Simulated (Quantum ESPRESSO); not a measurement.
# Angle-resolved view of the (110) face of bcc Ta (8-atom slab), part 2 of 5

Wanted: the bands by layer, the work function or ionisation potential, and valence spectra of the (110) face of bcc Ta (8-atom slab). Spin–orbit coupling is left out of the bands unless a step names it.

Quantum ESPRESSO 7.5; DFT, PBEsol, plane waves, ultrasoft GBRV pseudopotentials, scalar-relativistic.

So far: Starting point; Relaxing the atoms.

**3. Self-consistent run**

The self-consistent run comes first.

Contents of scf.in:

```
&control
  calculation = 'scf'
  prefix = 'pes'
  outdir = './tmp'
  pseudo_dir = './pp'
  tprnfor = .true.
/
&system
  ibrav = 0
  nat = 8
  ntyp = 1
  ecutwfc = 40.0
  ecutrho = 200.0
  occupations = 'smearing'
  nbnd = 61
  smearing = 'fd'
  degauss = 0.00367
/
&electrons
  conv_thr = 4.8e-08
  mixing_beta = 0.3
  electron_maxstep = 120
  mixing_mode = 'local-TF'
/
ATOMIC_SPECIES
Ta 180.9479 ta_pbesol_v1.uspp.F.UPF
CELL_PARAMETERS angstrom
 3.302999780 0.000000000 0.000000000
 1.651499890 2.335574260 0.000000000
 0.000000000 0.000000000 30.349012310
ATOMIC_POSITIONS crystal
Ta 0.000000000 0.000000000 0.762599690
Ta 0.500000000 0.000000000 0.689913900
Ta 0.000000000 0.000000000 0.613996560
Ta 0.500000000 0.000000000 0.538478570
Ta 0.000000000 0.000000000 0.461521430
Ta 0.500000000 0.000000000 0.386003440
Ta 0.000000000 0.000000000 0.310086100
Ta 0.500000000 0.000000000 0.237400310
K_POINTS automatic
16 16 1 0 0 0
```

The run is started by

```
$ OMP_NUM_THREADS=1 mpirun -n 4 pw.x -nk 4 -in scf.in > scf.out
```

The program printed:

```text
[banner, memory and clock lines left out]
Program PWSCF v.7.5 starts

          URL

     Message from routine setup:
     using ibrav=0 with symmetry is DISCOURAGED, use correct ibrav instead

     G-vector sticks info

     bravais-lattice index     =            0
     lattice parameter (alat)  =       6.2418  a.u.
     unit-cell volume          =    1579.9502 (a.u.)^3
     number of atoms/cell      =            8
     number of atomic types    =            1
     number of electrons       =       104.00
     number of Kohn-Sham states=           61
     kinetic-energy cutoff     =      40.0000  Ry
     charge density cutoff     =     200.0000  Ry
     scf convergence threshold =      4.8E-08
     mixing beta               =       0.3000
     number of iterations used =            8  local-TF  mixing
     Exchange-correlation= SLA  PW   PSX  PSC
                           (   1   4  10   8   0   0   0)

     celldm(1)=   6.241765  celldm(2)=   0.000000  celldm(3)=   0.000000
     celldm(4)=   0.000000  celldm(5)=   0.000000  celldm(6)=   0.000000

     crystal axes: (cart. coord. in units of alat)
               a(1) = (   1.000000   0.000000   0.000000 )
               a(2) = (   0.500000   0.707107   0.000000 )
               a(3) = (   0.000000   0.000000   9.188318 )

     reciprocal axes: (cart. coord. in units 2 pi/alat)
               b(1) = (  1.000000 -0.707107  0.000000 )
               b(2) = (  0.000000  1.414213  0.000000 )
               b(3) = (  0.000000  0.000000  0.108834 )

     PseudoPot. # 1 for Ta read from file:
     ./pp/ta_pbesol_v1.uspp.F.UPF
     Pseudo is Ultrasoft + core correction, Zval = 13.0
     Generated by new atomic code, or converted to UPF format
     Using radial grid of  921 points,  7 beta functions with:
                l(1) =   0
                l(2) =   0
                l(3) =   1
                l(4) =   1
                l(5) =   2
                l(6) =   2
                l(7) =   3
     Q(r) pseudized with  6 coefficients,  rinner =    1.300   1.300   1.300
                                                       1.300   1.300   1.300
                                                       1.300

     atomic species   valence    mass     pseudopotential
     Ta               13.00   180.94790     Ta( 1.00)

      8 Sym. Ops., with inversion, found ( 4 have fractional translation)

   Cartesian axes

     site n.     atom                  positions (alat units)
         1        Ta     tau(   1) = (   0.0000000   0.0000000   7.0070085  )
         2        Ta     tau(   2) = (   0.5000000   0.0000000   6.3391483  )
         3        Ta     tau(   3) = (   0.0000000   0.0000000   5.6415956  )
         4        Ta     tau(   4) = (   0.5000000   0.0000000   4.9477123  )
         5        Ta     tau(   5) = (   0.0000000   0.0000000   4.2406057  )
         6        Ta     tau(   6) = (   0.5000000   0.0000000   3.5467224  )
         7        Ta     tau(   7) = (   0.0000000   0.0000000   2.8491697  )
         8        Ta     tau(   8) = (   0.5000000   0.0000000   2.1813095  )

     number of k points=    73  Fermi-Dirac smearing, width (Ry)=  0.0037
                       cart. coord. in units 2pi/alat
        k(    1) = (   0.0000000   0.0000000   0.0000000), wk =   0.0078125
        k(    2) = (   0.0000000   0.0883883   0.0000000), wk =   0.0156250
        k(    3) = (   0.0000000   0.1767766   0.0000000), wk =   0.0156250
        k(    4) = (   0.0000000   0.2651650   0.0000000), wk =   0.0156250
        k(    5) = (   0.0000000   0.3535533   0.0000000), wk =   0.0156250
        k(    6) = (   0.0000000   0.4419416   0.0000000), wk =   0.0156250
        k(    7) = (   0.0000000   0.5303299   0.0000000), wk =   0.0156250
        k(    8) = (   0.0000000   0.6187182   0.0000000), wk =   0.0156250
        k(    9) = (   0.0000000  -0.7071066   0.0000000), wk =   0.0078125
        k(   10) = (   0.0625000  -0.0441942   0.0000000), wk =   0.0312500
        k(   11) = (   0.0625000   0.1325825   0.0000000), wk =   0.0312500
        k(   12) = (   0.0625000   0.2209708   0.0000000), wk =   0.0312500
        k(   13) = (   0.0625000   0.3093591   0.0000000), wk =   0.0312500
        k(   14) = (   0.0625000   0.3977474   0.0000000), wk =   0.0312500
        k(   15) = (   0.0625000   0.4861358   0.0000000), wk =   0.0312500
        k(   16) = (   0.0625000   0.5745241   0.0000000), wk =   0.0312500
[...]
k(   66) = (   0.4375000  -0.9280774   0.0000000), wk =   0.0312500
        k(   67) = (   0.4375000  -0.8396890   0.0000000), wk =   0.0312500
        k(   68) = (   0.4375000  -0.7513007   0.0000000), wk =   0.0312500
        k(   69) = (  -0.5000000   0.3535533   0.0000000), wk =   0.0156250
        k(   70) = (  -0.5000000   0.4419416   0.0000000), wk =   0.0312500
        k(   71) = (  -0.5000000   0.5303299   0.0000000), wk =   0.0312500
        k(   72) = (  -0.5000000   0.6187182   0.0000000), wk =   0.0312500
        k(   73) = (  -0.5000000   0.7071066   0.0000000), wk =   0.0156250

     Dense  grid:    75351 G-vectors     FFT dimensions: (  30,  25, 270)

     Smooth grid:    53963 G-vectors     FFT dimensions: (  30,  24, 240)

     Initial potential from superposition of free atoms

     starting charge     103.9919, renormalised to     104.0000

     negative rho (up, down):  7.332E-01 0.000E+00
     Starting wfcs are  104 randomized atomic wfcs

     per-process dynamical memory:   191.9 Mb

     Self-consistent Calculation

     iteration #  1     ecut=    40.00 Ry     beta= 0.30
     Davidson diagonalization with overlap
     ethr =  1.00E-02,  avg # of iterations =  2.0

     negative rho (up, down):  7.384E-01 0.000E+00

     total energy              =   -1133.92919949 Ry
     estimated scf accuracy    <      11.02668197 Ry

     iteration #  2     ecut=    40.00 Ry     beta= 0.30
     Davidson diagonalization with overlap
     ethr =  1.00E-02,  avg # of iterations =  1.0

     negative rho (up, down):  7.482E-01 0.000E+00

     total energy              =   -1133.74828269 Ry
     estimated scf accuracy    <       4.14103504 Ry

     iteration #  3     ecut=    40.00 Ry     beta= 0.30
     Davidson diagonalization with overlap
     ethr =  3.98E-03,  avg # of iterations =  1.1

     negative rho (up, down):  7.498E-01 0.000E+00

     total energy              =   -1133.81333522 Ry
     estimated scf accuracy    <       0.57943619 Ry

     iteration #  4     ecut=    40.00 Ry     beta= 0.30
     Davidson diagonalization with overlap
     ethr =  5.57E-04,  avg # of iterations =  1.4

[...]
10.5902  10.6080  10.8572  11.2346  12.2050

          k = 0.0000 0.1768 0.0000 (  6837 PWs)   bands (ev):

   -57.8339 -57.8339 -57.4344 -57.4224 -57.3980 -57.3726 -57.3408 -57.3224
   -24.6779 -24.6709 -24.4287 -24.2405 -24.0716 -24.0716 -23.9882 -23.9303
[...]
10.4631  10.6084  11.0551  11.1985  11.2703

          k = 0.0000 0.2652 0.0000 (  6785 PWs)   bands (ev):

[...]
10.5422  10.8081  10.9260  10.9992  11.0560

          k = 0.0000 0.3536 0.0000 (  6769 PWs)   bands (ev):

[...]
10.8527  10.9803  11.1825  11.4142  11.4935

          k = 0.0000 0.4419 0.0000 (  6743 PWs)   bands (ev):

[...]
11.6970  11.9277  11.9404  12.0692  12.2522

          k = 0.0000 0.5303 0.0000 (  6713 PWs)   bands (ev):

[...]
12.0851  12.5315  12.7534  12.8289  13.3057

          k = 0.0000 0.6187 0.0000 (  6661 PWs)   bands (ev):

[...]
12.1230  12.7113  12.9117  12.9302  13.5238

          k = 0.0000-0.7071 0.0000 (  6662 PWs)   bands (ev):

[...]
11.9420  12.6891  12.8397  12.9469  13.4593

          k = 0.0625-0.0442 0.0000 (  6829 PWs)   bands (ev):

[...]
10.7192  10.7665  11.0765  11.4497  12.3777

          k = 0.0625 0.1326 0.0000 (  6803 PWs)   bands (ev):

[...]
10.5679  10.5709  10.9623  11.3776  11.8774

          k = 0.0625 0.2210 0.0000 (  6800 PWs)   bands (ev):

[...]
10.7355  10.7821  11.1048  11.2298  11.3711

          k = 0.0625 0.3094 0.0000 (  6768 PWs)   bands (ev):

[...]
10.5264  10.7260  11.0668  11.3179  11.6033

          k = 0.0625 0.3977 0.0000 (  6762 PWs)   bands (ev):

[...]
11.0280  11.1113  11.4716  11.4813  12.0799

          k = 0.0625 0.4861 0.0000 (  6744 PWs)   bands (ev):

[...]
11.9593  11.9773  12.0724  12.0957  12.5222

          k = 0.0625 0.5745 0.0000 (  6698 PWs)   bands (ev):

[...]
12.1871  12.7521  12.7810  12.9445  13.4843

          k = 0.0625-0.7513 0.0000 (  6654 PWs)   bands (ev):

[...]
k = 0.1250-0.0884 0.0000 (  6796 PWs)   bands (ev):

[...]
k = 0.1250 0.0000 0.0000 (  6789 PWs)   bands (ev):

[...]
k = 0.1250 0.1768 0.0000 (  6804 PWs)   bands (ev):

[...]
k = 0.1250-0.7955 0.0000 (  6693 PWs)   bands (ev):

[...]
k = 0.1250-0.7071 0.0000 (  6658 PWs)   bands (ev):

[...]
k = 0.1875-0.1326 0.0000 (  6786 PWs)   bands (ev):

[...]
k = 0.1875-0.0442 0.0000 (  6778 PWs)   bands (ev):

[...]
k = 0.1875-0.8397 0.0000 (  6721 PWs)   bands (ev):

[...]
k = 0.1875-0.7513 0.0000 (  6682 PWs)   bands (ev):

[...]
k = 0.2500-0.1768 0.0000 (  6769 PWs)   bands (ev):

[...]
k = 0.2500-0.0884 0.0000 (  6760 PWs)   bands (ev):

[...]
k = 0.2500 0.0000 0.0000 (  6781 PWs)   bands (ev):

[...]
k = 0.2500 0.2652 0.0000 (  6769 PWs)   bands (ev):

[...]
k = 0.2500 0.3536 0.0000 (  6766 PWs)   bands (ev):

[...]
k = 0.2500 0.4419 0.0000 (  6735 PWs)   bands (ev):

[...]
k = 0.2500-0.8839 0.0000 (  6721 PWs)   bands (ev):

[...]
k = 0.2500-0.7955 0.0000 (  6693 PWs)   bands (ev):

[...]
k = 0.2500-0.7071 0.0000 (  6690 PWs)   bands (ev):

[...]
k = 0.3125-0.2210 0.0000 (  6757 PWs)   bands (ev):

[...]
k = 0.3125 0.3094 0.0000 (  6767 PWs)   bands (ev):

[...]
k = 0.3125 0.3977 0.0000 (  6736 PWs)   bands (ev):

[...]
k = 0.3750 0.0000 0.0000 (  6766 PWs)   bands (ev):

[...]
k = 0.3750 0.3536 0.0000 (  6743 PWs)   bands (ev):

[...]
k = 0.4375-0.3094 0.0000 (  6732 PWs)   bands (ev):

[...]
k = 0.4375-0.2210 0.0000 (  6748 PWs)   bands (ev):

[...]
k = 0.4375-0.1326 0.0000 (  6748 PWs)   bands (ev):

[...]
k = 0.4375-0.0442 0.0000 (  6766 PWs)   bands (ev):

[...]
k = 0.4375-1.0165 0.0000 (  6759 PWs)   bands (ev):

[...]
k = 0.4375-0.9281 0.0000 (  6741 PWs)   bands (ev):

[...]
11.6541  11.6897  12.1932  12.5101  13.0406

          k = 0.4375-0.8397 0.0000 (  6749 PWs)   bands (ev):

[...]
11.1338  11.1807  11.8767  12.3995  13.0230

          k = 0.4375-0.7513 0.0000 (  6756 PWs)   bands (ev):

[...]
10.8481  11.3949  11.9746  12.6021  13.0747

          k =-0.5000 0.3536 0.0000 (  6742 PWs)   bands (ev):

[...]
12.8519  12.8520  13.1383  13.1384  13.2857

          k =-0.5000 0.4419 0.0000 (  6733 PWs)   bands (ev):

[...]
12.2411  12.2690  12.7127  13.0664  13.4021

          k =-0.5000 0.5303 0.0000 (  6745 PWs)   bands (ev):

[...]
11.4831  11.5963  12.2138  12.7599  13.2259

          k =-0.5000 0.6187 0.0000 (  6752 PWs)   bands (ev):

[...]
9.0836   9.0977   9.1867   9.3515   9.4126   9.5567   9.7854  10.0768
    10.8228  11.1678  11.9427  12.5741  13.0108

          k =-0.5000 0.7071 0.0000 (  6778 PWs)   bands (ev):

   -57.7869 -57.7869 -57.3539 -57.3539 -57.3398 -57.3352 -57.3294 -57.3262
   -24.5615 -24.5594 -24.5122 -24.5087 -24.3022 -24.2941 -24.2743 -24.2742
   -24.1577 -24.1559 -23.9932 -23.9649 -23.9485 -23.9100 -23.9038 -23.8637
   -23.8072 -23.7733 -23.7641 -23.7249 -23.5928 -23.5855 -23.4935 -23.4935
     5.8952   5.9690   6.1690   6.4950   6.9238   7.4425   7.9201   7.9260
     7.9347   8.1730   8.2003   8.2671   8.3175   8.3207   8.5097   8.6669
     8.8114   8.8208   8.8760   9.0577   9.3495   9.8285   9.9379   9.9567
    10.4692  11.2373  11.9098  12.4618  12.6732

     the Fermi energy is     9.6232 ev

!    total energy              =   -1133.82395323 Ry
     estimated scf accuracy    <       0.00000004 Ry
     smearing contrib. (-TS)   =      -0.00576998 Ry
     internal energy E=F+TS    =   -1133.81818325 Ry

     The total energy is F=E-TS. E is the sum of the following terms:
     one-electron contribution =   -7637.52679870 Ry
     hartree contribution      =    3836.54205635 Ry
     xc contribution           =    -336.08836724 Ry
     ewald contribution        =    3003.25492633 Ry

     convergence has been achieved in  26 iterations

     negative rho (up, down):  7.649E-01 0.000E+00

     Forces acting on atoms (cartesian axes, Ry/au):

     atom    1 type  1   force =     0.00000000    0.00000000   -0.00152897
     atom    2 type  1   force =     0.00000000   -0.00000000    0.00207641
     atom    3 type  1   force =     0.00000000   -0.00000000   -0.00044392
     atom    4 type  1   force =     0.00000000    0.00000000   -0.00545165
     atom    5 type  1   force =     0.00000000    0.00000000    0.00545165
     atom    6 type  1   force =     0.00000000    0.00000000    0.00044392
     atom    7 type  1   force =     0.00000000    0.00000000   -0.00207641
     atom    8 type  1   force =     0.00000000   -0.00000000    0.00152897

     Total force =     0.008552     Total SCF correction =     0.001125
     SCF correction compared to forces is large: reduce conv_thr to get better values

     XML data file, charge density, pseudopotentials, collected wavefunctions

                                        0.00s GPU  (    1611 calls)
```

It took 15 min on 4 MPI ranks of Intel Xeon at 2.50GHz (Skylake/Cascade Lake), shared host; 60 min of CPU time.

This step gave:

```yaml
free_energy: -15426.4608 eV
fermi_energy: 9.623 eV
```

**4. Planar potential and vacuum level**

pp.x writes the bare plus Hartree potential and average.x takes its planar mean, whose flat part in the vacuum is the vacuum level.

Contents of pp.in:

```
&inputpp
  prefix = 'pes'
  outdir = './tmp'
  filplot = 'v.dat'
  plot_num = 11
/
```

Contents of average.in:

```
1
v.dat
1.0
400
3
3.779
```

The run is started by

```
$ OMP_NUM_THREADS=1 pp.x -in pp.in > pp.out
$ OMP_NUM_THREADS=1 average.x < average.in > average.out
```

The program printed:

```text
[banner, memory and clock lines left out]
Program POST-PROC v.7.5 starts

          URL

     ./tmp/pes.save/

     IMPORTANT: XC functional enforced from input :
     Exchange-correlation= PBESOL
                           (   1   4  10   8   0   0   0)
     Any further DFT definition will be discarded
     Please, verify this is what you really want

     G-vector sticks info

     negative rho (up, down):  7.649E-01 0.000E+00

     Calling punch_plot, plot_num =  11
     Writing data to file  v.dat
     Message from routine chdens:
     namelist plot not found or invalid, exiting
```

It took 5.2 s on 1 MPI rank.

This step gave:

* work function, upper face: 4.830 eV
* work function, lower face: 4.830 eV

The planar mean, electrostatic potential oscillates, so the rows of the table below give means over windows of 2.28 Å about each position, cut where the curve ends. Its maxima inside the range that stand out by 2 % of the span (Å: eV): 8.3: -2.39, 10.5: -1.48, 12.9: -1.60, 15.2: -1.22, 17.5: -1.60, 19.8: -1.48, 22.0: -2.39. Its minima: 7.0: -7.90, 9.5: -7.60, 11.8: -7.51, 14.0: -7.54, 16.3: -7.54, 18.6: -7.51, 20.9: -7.60, 23.4: -7.90.

From the Fermi level. Table of planar mean, electrostatic potential by z; means over each step:

z (Å), planar mean, electrostatic potential (eV) and a bar from the least value:
```
     1.14       4.83 ##############################
     3.42       4.80 ##############################
     5.70       0.76 ###################
     7.98      -5.87 
    10.26      -5.34 #
    12.54      -5.36 #
    14.82      -5.19 ##
    17.10      -5.36 #
    19.38      -5.31 ##
    21.66      -5.79 
    23.94      -3.04 ########
    26.22       4.68 ##############################
    28.50       4.83 ##############################
```

(Part 2 of 5 ends here.)

[Logs are printed without paths, hosts, clocks, repeated set-up lines and the standing remarks that a program may print on its own settings, such as how far it seeks lower states.]

[Hosts, paths, dates, database ids (printed as entryN), source tags and the programs' standing remarks are cut or masked in the printed files.]

[Maps of the electrostatic potential energy from the unnamed code leave out the sawtooth potential of an applied field or a dipole correction, so their vacuum need not be flat; work functions include it.]
